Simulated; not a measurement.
# Pd(111) + 1 layer Os(0001) / 5.0 Å vacuum / Pd(111): current against voltage, part 2 of 2

How does Pd(111) + 1 layer Os(0001) / 5.0 Å vacuum / Pd(111) conduct as the bias rises, and where does the voltage fall?

unnamed code; plane-wave DFT, PBE, PAW files; density and current solved under bias between two reservoirs (Landauer), atoms on ideal sites; PAW set soft_1 (the session's first sound run).

So far. Step 2 (Under bias): The biased cycles converged, and the potential of a lead differs from one period to the next by at most 33 meV, within some hundredths of an eV as wanted.

### Step 4. The same junction, with changed settings: output.current_voltage.fermi_cutoff = 16

A repeat with a changed input, to see how far the result depends on it.

This step: plane-wave DFT, PBE, PAW files; density and current solved under bias between two reservoirs (Landauer), atoms on ideal sites; changed: output.current_voltage.fermi_cutoff = 16; PAW set soft_1.

The input, input.yaml:

```yaml
crystal:
  lattice:
    - [2.7505039575, 0.0, 0.0]
    - [-1.3752519787, 2.3820063004, 0.0]
    - [0.0, 0.0, 66.1055121848]
  atoms:
    - { symbol: Pd, position: [0.0, 0.0, 0.1058913208] }
    - { symbol: Pd, position: [0.3333333333, 0.6666666667, 0.1398639353] }
    - { symbol: Pd, position: [0.6666666667, 0.3333333333, 0.1738365497] }
    - { symbol: Pd, position: [0.0, 0.0, 0.2078091641] }
    - { symbol: Pd, position: [0.3333333333, 0.6666666667, 0.2417817786] }
    - { symbol: Pd, position: [0.6666666667, 0.3333333333, 0.275754393] }
    - { symbol: Pd, position: [0.0, 0.0, 0.3097270074] }
    - { symbol: Pd, position: [0.3333333333, 0.6666666667, 0.3436996218] }
    - { symbol: Pd, position: [0.6666666667, 0.3333333333, 0.3776722363] }
    - { symbol: Pd, position: [0.0, 0.0, 0.4116448507] }
    - { symbol: Pd, position: [0.3333333333, 0.6666666667, 0.4456174651] }
    - { symbol: Os, position: [0.6666666667, 0.3333333333, 0.4787458771] }
    - { symbol: Pd, position: [0.3333333333, 0.6666666667, 0.5543825349] }
    - { symbol: Pd, position: [0.6666666667, 0.3333333333, 0.5883551493] }
    - { symbol: Pd, position: [0.0, 0.0, 0.6223277637] }
    - { symbol: Pd, position: [0.3333333333, 0.6666666667, 0.6563003782] }
    - { symbol: Pd, position: [0.6666666667, 0.3333333333, 0.6902729926] }
    - { symbol: Pd, position: [0.0, 0.0, 0.724245607] }
    - { symbol: Pd, position: [0.3333333333, 0.6666666667, 0.7582182214] }
    - { symbol: Pd, position: [0.6666666667, 0.3333333333, 0.7921908359] }
    - { symbol: Pd, position: [0.0, 0.0, 0.8261634503] }
    - { symbol: Pd, position: [0.3333333333, 0.6666666667, 0.8601360647] }
    - { symbol: Pd, position: [0.6666666667, 0.3333333333, 0.8941086792] }
kpoints:
  mp_grid: { grid: [8, 8, 1] }
hamiltonian:
  xc: pbe
  pseudopotentials: { kind: paw, paw: { folder: soft_1 } }
scf:
  occupations: { method: fermi_dirac, width: 0.1 }
  max_iter: 80
output:
  current_voltage:
    leads: [[4, 5], [16, 17]]
    bias: [0.5, -0.5, 1.0, -1.0]
    kmesh: [18, 18]
    de: 0.036
    electrode_ends: [11, 12]
    fermi_cutoff: 16
  write_potential: true
  write_density: true
  volumetric_format: npy
```

The run is started by

```bash
> dft run input.yaml --threads 4 --pin off --max-ram 15360MiB --backend cpu --events-out ev --progress --plain --runs-dir out
```

Numbers of over 12 decimals in the logs are rounded to 6 here.

Output:

```text
[...]
Crystal: 23 atoms, lattice volume = 433.105 Å³
Basis set: ecut = 420 eV, 8459 PW (Γ)
Bands: 248, of which v1, the nominal top of the filled ones, is band 206 counted from 1 (205 counted from 0)
Symmetry: 6 space group operations
[...]
k-points: 10 of 64 (time reversal used)
[...]
SCF iter   1: F=—  HF=-164816.248369 eV  |F-HF|=—  |Δ(HF+E_count)|=         —  Δρ=1.62e-1  dr2=1.16e3  ethr=3.10e-3  ⟨swp⟩=5.8  Hψ=8809  notcnv=0  defer=110
[...]
SCF iter  16: F=-164786.901664 eV  HF=-164786.901664 eV  |F-HF|=4.35e-8  |Δ(HF+E_count)|=   2.22e-8  Δρ=1.62e-6  dr2=4.58e-8  ethr=2.43e-11  ⟨swp⟩=12.8  Hψ=9920  notcnv=0
SCF 1 converged in 16 iterations: F = -164786.901664 eV  dr2 = 4.58e-8
[...]
bias +0 V, iteration  1: dr2 2.11e-1 eV, mean Fermi level 14.4735 eV
bias +0 V, iteration  2: dr2 4.69e-3 eV, mean Fermi level 14.4704 eV
bias +0 V, iteration  3: dr2 2.53e-3 eV, mean Fermi level 14.4759 eV
bias +0 V, iteration  4: dr2 2.99e-4 eV, mean Fermi level 14.4734 eV
bias +0 V, iteration  5: dr2 3.54e-5 eV, mean Fermi level 14.4738 eV
bias +0 V, iteration  6: dr2 7.47e-6 eV, mean Fermi level 14.4740 eV
bias +0 V, iteration  7: dr2 1.53e-6 eV, mean Fermi level 14.4739 eV
bias +0 V, iteration  8: dr2 2.16e-7 eV, mean Fermi level 14.4739 eV
bias +0 V, iteration  9: dr2 2.52e-8 eV, mean Fermi level 14.4739 eV
bias +0.5 V, iteration  1: dr2 2.59e3 eV, mean Fermi level 14.5083 eV
bias +0.5 V, iteration  2: dr2 4.51e2 eV, mean Fermi level 14.4620 eV
bias +0.5 V, iteration  3: dr2 2.61e1 eV, mean Fermi level 14.4716 eV
bias +0.5 V, iteration  4: dr2 4.27e-1 eV, mean Fermi level 14.4663 eV
bias +0.5 V, iteration  5: dr2 9.88e-3 eV, mean Fermi level 14.4651 eV
bias +0.5 V, iteration  6: dr2 9.78e-3 eV, mean Fermi level 14.4651 eV
bias +0.5 V, iteration  7: dr2 7.88e-4 eV, mean Fermi level 14.4652 eV
bias +0.5 V, iteration  8: dr2 1.55e-5 eV, mean Fermi level 14.4652 eV
bias +0.5 V, iteration  9: dr2 4.44e-6 eV, mean Fermi level 14.4653 eV
bias +0.5 V, iteration 10: dr2 5.16e-6 eV, mean Fermi level 14.4653 eV
bias +0.5 V, iteration 11: dr2 1.68e-7 eV, mean Fermi level 14.4653 eV
bias +0.5 V, iteration 12: dr2 1.04e-7 eV, mean Fermi level 14.4653 eV
bias +0.5 V, iteration 13: dr2 3.41e-8 eV, mean Fermi level 14.4653 eV
bias -0.5 V, iteration  1: dr2 2.88e-2 eV, mean Fermi level 14.4831 eV
bias -0.5 V, iteration  2: dr2 3.98e-3 eV, mean Fermi level 14.4831 eV
bias -0.5 V, iteration  3: dr2 4.12e-4 eV, mean Fermi level 14.4833 eV
bias -0.5 V, iteration  4: dr2 7.83e-5 eV, mean Fermi level 14.4832 eV
bias -0.5 V, iteration  5: dr2 3.50e-6 eV, mean Fermi level 14.4834 eV
bias -0.5 V, iteration  6: dr2 1.25e-6 eV, mean Fermi level 14.4833 eV
bias -0.5 V, iteration  7: dr2 3.74e-7 eV, mean Fermi level 14.4833 eV
bias -0.5 V, iteration  8: dr2 4.77e-8 eV, mean Fermi level 14.4833 eV
bias +1 V, iteration  1: dr2 1.39e-1 eV, mean Fermi level 14.4577 eV
bias +1 V, iteration  2: dr2 2.68e0 eV, mean Fermi level 14.4561 eV
bias +1 V, iteration  3: dr2 4.31e-1 eV, mean Fermi level 14.4570 eV
bias +1 V, iteration  4: dr2 8.51e-3 eV, mean Fermi level 14.4571 eV
bias +1 V, iteration  5: dr2 1.61e-3 eV, mean Fermi level 14.4572 eV
bias +1 V, iteration  6: dr2 1.36e-3 eV, mean Fermi level 14.4574 eV
bias +1 V, iteration  7: dr2 2.30e-3 eV, mean Fermi level 14.4580 eV
bias +1 V, iteration  8: dr2 8.52e-5 eV, mean Fermi level 14.4579 eV
bias +1 V, iteration  9: dr2 1.53e-4 eV, mean Fermi level 14.4577 eV
bias +1 V, iteration 10: dr2 5.02e-5 eV, mean Fermi level 14.4575 eV
[...]
bias -1 V, iteration  8: dr2 3.13e-4 eV, mean Fermi level 14.4919 eV
bias -1 V, iteration  9: dr2 2.00e-4 eV, mean Fermi level 14.4916 eV
bias -1 V, iteration 10: dr2 8.18e-5 eV, mean Fermi level 14.4916 eV
bias -1 V, iteration 11: dr2 1.26e-5 eV, mean Fermi level 14.4916 eV
bias -1 V, iteration 12: dr2 9.02e-6 eV, mean Fermi level 14.4916 eV
bias -1 V, iteration 13: dr2 4.31e-6 eV, mean Fermi level 14.4916 eV
bias -1 V, iteration 14: dr2 4.64e-6 eV, mean Fermi level 14.4916 eV
bias -1 V, iteration 15: dr2 8.06e-7 eV, mean Fermi level 14.4916 eV
bias -1 V, iteration 16: dr2 2.65e-7 eV, mean Fermi level 14.4916 eV
bias -1 V, iteration 17: dr2 2.10e-7 eV, mean Fermi level 14.4916 eV
bias -1 V, iteration 18: dr2 1.74e-7 eV, mean Fermi level 14.4916 eV
bias -1 V, iteration 19: dr2 2.13e-8 eV, mean Fermi level 14.4916 eV
transmission: 134 of 1332 steps passed
transmission: 267 of 1332 steps passed
[...]
transmission: 1406 of 1406 steps passed
[...]
SCF converged after 16 iterations
Free energy (F): -164786.901664 eV
[...]
Internal energy: -164785.503544 eV  (E = F + TS)
E sigma→0 (E₀):  -164786.202604 eV
Entropy (-TS):   -1.398119 eV (-60.788 meV/atom)
Fermi energy:    14.469796 eV
[...]
--- Band table (eV; the first three rows and the last of 10) ---
  k-point 0: bands = [... 202 lower, 13.5832, 13.5832, 13.7248, 13.7248, 13.7464, 13.8335, 13.8335, 13.9172, ... 38 higher]
  k-point 1: bands = [... 202 lower, 13.4308, 13.4745, 13.5389, 13.5728, 13.6233, 13.6324, 13.7466, 13.8597, ... 38 higher]
  k-point 2: bands = [... 202 lower, 13.6750, 13.6997, 13.7112, 13.7987, 13.8879, 13.9382, 14.0080, 14.1295, ... 38 higher]
  k-point 9: bands = [... 202 lower, 14.4072, 14.4088, 14.4202, 14.4228, 14.8989, 19.2664, 19.2896, 19.3094, ... 38 higher]
--- Current–voltage curve ---
[...]
electrodes : end at 31.65 and 36.65 Å
  density    : 286 bands, filled at a thermal energy of 1.000e-1 eV; current at 300 K
[...]
+0.5     1.4966e-6           1.3522e-6            1.4962e-6       2.9233e-8     +0.493           7.67e-3           31.7   13
      -0.5    -1.1242e-6          -1.2358e-6           -1.1246e-6      2.8461e-10     -0.492          -7.68e-3           32.2   8
[...]
-1    -1.9194e-6          -2.2643e-6           -1.9173e-6       2.3036e-9     -0.986          -1.53e-2           33.1   19
  At 0 V the conductance is 2.3087e-6 S, 3.5238e13 S/m².
```

Elapsed: 11 min, on 4 threads of Intel Xeon Platinum 8375C at 2.90GHz (Ice Lake), shared host; peak memory 3.1 GiB; 37 min of CPU time.

Numbers from this step:

- conductance at 0 V: 3.52e13 S/m²
- conductance at 0 V per cell: 0.02980 G₀
- current at -0.5 V: -1.12e-6 A

Cell area 6.552 Å². Current through one cell, I against bias:

```
bias (V)  current through one cell, I (μA)
  -1.000                             -1.92
  -0.500                             -1.12
   0.000                                 0
   0.500                              1.50
   1.000                              3.88
```

Curves for up to five of the biases; the window between the two Fermi levels is ±V/2. The transmission per spin, zone mean by energy, zero at the mean Fermi level; read off at these points:

| energy (eV) | 0 V | 0.5 V | -0.5 V | 1 V | -1 V |
| --- | --- | --- | --- | --- | --- |
| -0.936 | - | - | - | 0.0777 | 0.0579 |
| -0.864 | - | - | - | 0.0892 | 0.0663 |
| -0.792 | - | - | - | 0.108 | 0.0528 |
| -0.720 | - | - | - | 0.0775 | 0.0561 |
| -0.648 | - | 0.0880 | 0.0593 | 0.0659 | 0.0396 |
| -0.576 | - | 0.0833 | 0.0557 | 0.0686 | 0.0303 |
| -0.504 | - | 0.0774 | 0.0515 | 0.0929 | 0.0445 |
| -0.396 | 0.0653 | 0.0569 | 0.0363 | 0.0700 | 0.0577 |
| -0.324 | 0.0599 | 0.0511 | 0.0280 | 0.0626 | 0.0356 |
| -0.252 | 0.0572 | 0.0471 | 0.0304 | 0.0565 | 0.0375 |
| -0.180 | 0.0550 | 0.0493 | 0.0417 | 0.0469 | 0.0186 |
| -0.108 | 0.0373 | 0.0472 | 0.0307 | 0.0539 | 0.0176 |
| -0.036 | 0.0299 | 0.0399 | 0.0338 | 0.0469 | 0.0198 |
| 0.000 | 0.0281 | 0.0383 | 0.0420 | 0.0479 | 0.0188 |
| 0.036 | 0.0275 | 0.0372 | 0.0229 | 0.0501 | 0.0179 |
| 0.108 | 0.0242 | 0.0307 | 0.0190 | 0.0526 | 0.0188 |
| 0.180 | 0.0223 | 0.0277 | 0.0185 | 0.0464 | 0.0189 |
| 0.252 | 0.0217 | 0.0261 | 0.0162 | 0.0445 | 0.0202 |
| 0.324 | 0.0188 | 0.0246 | 0.0149 | 0.0424 | 0.0217 |
| 0.396 | 0.0183 | 0.0233 | 0.0159 | 0.0294 | 0.0236 |
| 0.504 | - | 0.0241 | 0.0172 | 0.0265 | 0.0215 |
| 0.576 | - | 0.0202 | 0.0207 | 0.0248 | 0.0204 |
| 0.648 | - | 0.0212 | 0.0240 | 0.0234 | 0.0236 |
| 0.720 | - | - | - | 0.0302 | 0.0255 |
| 0.792 | - | - | - | 0.0206 | 0.0277 |
| 0.864 | - | - | - | 0.0211 | 0.0304 |
| 0.936 | - | - | - | 0.0216 | 0.0332 |

Open channels of the leads at 0 V, zone mean against energy, zero at the Fermi level:

```csv
energy (eV),channels left,channels right
-0.432,1.96,1.96
-0.396,1.94,1.94
-0.360,1.96,1.96
-0.324,1.96,1.91
-0.252,2.04,2.13
-0.216,2.02,2.02
-0.180,2.06,1.94
-0.144,1.91,1.83
-0.108,1.91,1.85
-0.072,1.66,1.59
-0.036,1.52,1.43
0.000,1.34,1.30
0.036,1.10,1.02
0.072,1.00,1.04
0.108,0.910,0.910
0.144,0.910,0.910
0.180,0.929,0.818
0.216,0.651,0.651
0.252,0.651,0.605
0.324,0.522,0.522
0.360,0.522,0.522
0.396,0.559,0.559
0.432,0.577,0.577
```

Hartree potential energy less that at 0 V, planar mean against z:

| z (Å) | 0.5 V (eV) | -0.5 V (eV) | 1 V (eV) | -1 V (eV) |
| --- | --- | --- | --- | --- |
| 0 | -0.0121 | 0.00612 | -0.0191 | 0.0145 |
| 5 | 0.215 | -0.216 | 0.432 | -0.431 |
| 10 | 0.241 | -0.240 | 0.483 | -0.482 |
| 15 | 0.239 | -0.239 | 0.479 | -0.478 |
| 20 | 0.239 | -0.238 | 0.476 | -0.477 |
| 25 | 0.240 | -0.239 | 0.480 | -0.479 |
| 30 | 0.236 | -0.233 | 0.465 | -0.466 |
| 35 | -0.153 | 0.159 | -0.289 | 0.323 |
| 40 | -0.255 | 0.254 | -0.505 | 0.510 |
| 45 | -0.255 | 0.254 | -0.508 | 0.510 |
| 50 | -0.258 | 0.258 | -0.515 | 0.516 |
| 55 | -0.258 | 0.259 | -0.516 | 0.517 |
| 60 | -0.258 | 0.259 | -0.516 | 0.518 |
| 65 | -0.0629 | 0.0569 | -0.120 | 0.115 |

With the changed settings the conductance at 0 V moves by -0.16 % from the earlier run's 3.5e13 S/m².

### Step 5. Results

```yaml
conductance_at_0_v: 3.5e13 S/m²
current_density_at_minus_1_v: -2.93e13 A/m²
current_density_at_minus_0p5_v: -1.72e13 A/m²
current_density_at_0p5_v: 2.28e13 A/m²
current_density_at_1_v: 5.92e13 A/m²
voltage_drop_at_1_v: 0.984 V
```

In words: The junction passes 5.9e13 A/m² at 1 V and has a conductance of 3.5e13 S/m² at 0 V. With 0.030 G0 per surface cell the junction is in the tunnelling regime. 98.4 % of the bias falls between the cuts in the two leads at 1 V, the rest at the reservoirs. From 0.5 to 1 V in size, I/V changes by a factor of 1.3 on the positive branch (superlinear) and 0.85 on the negative one (near linear). The conductance at 0 V is 0.77 times I/V at 0.5 V: the 0 V transmission averaged over ±0.25 eV is 0.033; the step from there to 0.039 is the change of the transmission under bias. At ±1 V the current is 2.0 times larger when the lower lead has the higher Fermi level, and the half mesh gives the same sense (1.5). On every other k-point the current differs by up to 18 % (at -1 V), so the mesh isn't converged. Spin-orbit coupling is left out, which matters for Os. Os(0001) is stretched by 0.60 % in plane to fit Pd(111).

[Logs are printed without paths, hosts, clocks, repeated set-up lines and the standing remarks that a program may print on its own settings, such as how far it seeks lower states.]

[Hosts, paths, dates, database ids (printed as entryN), source tags and the programs' standing remarks are cut or masked in the printed files.]
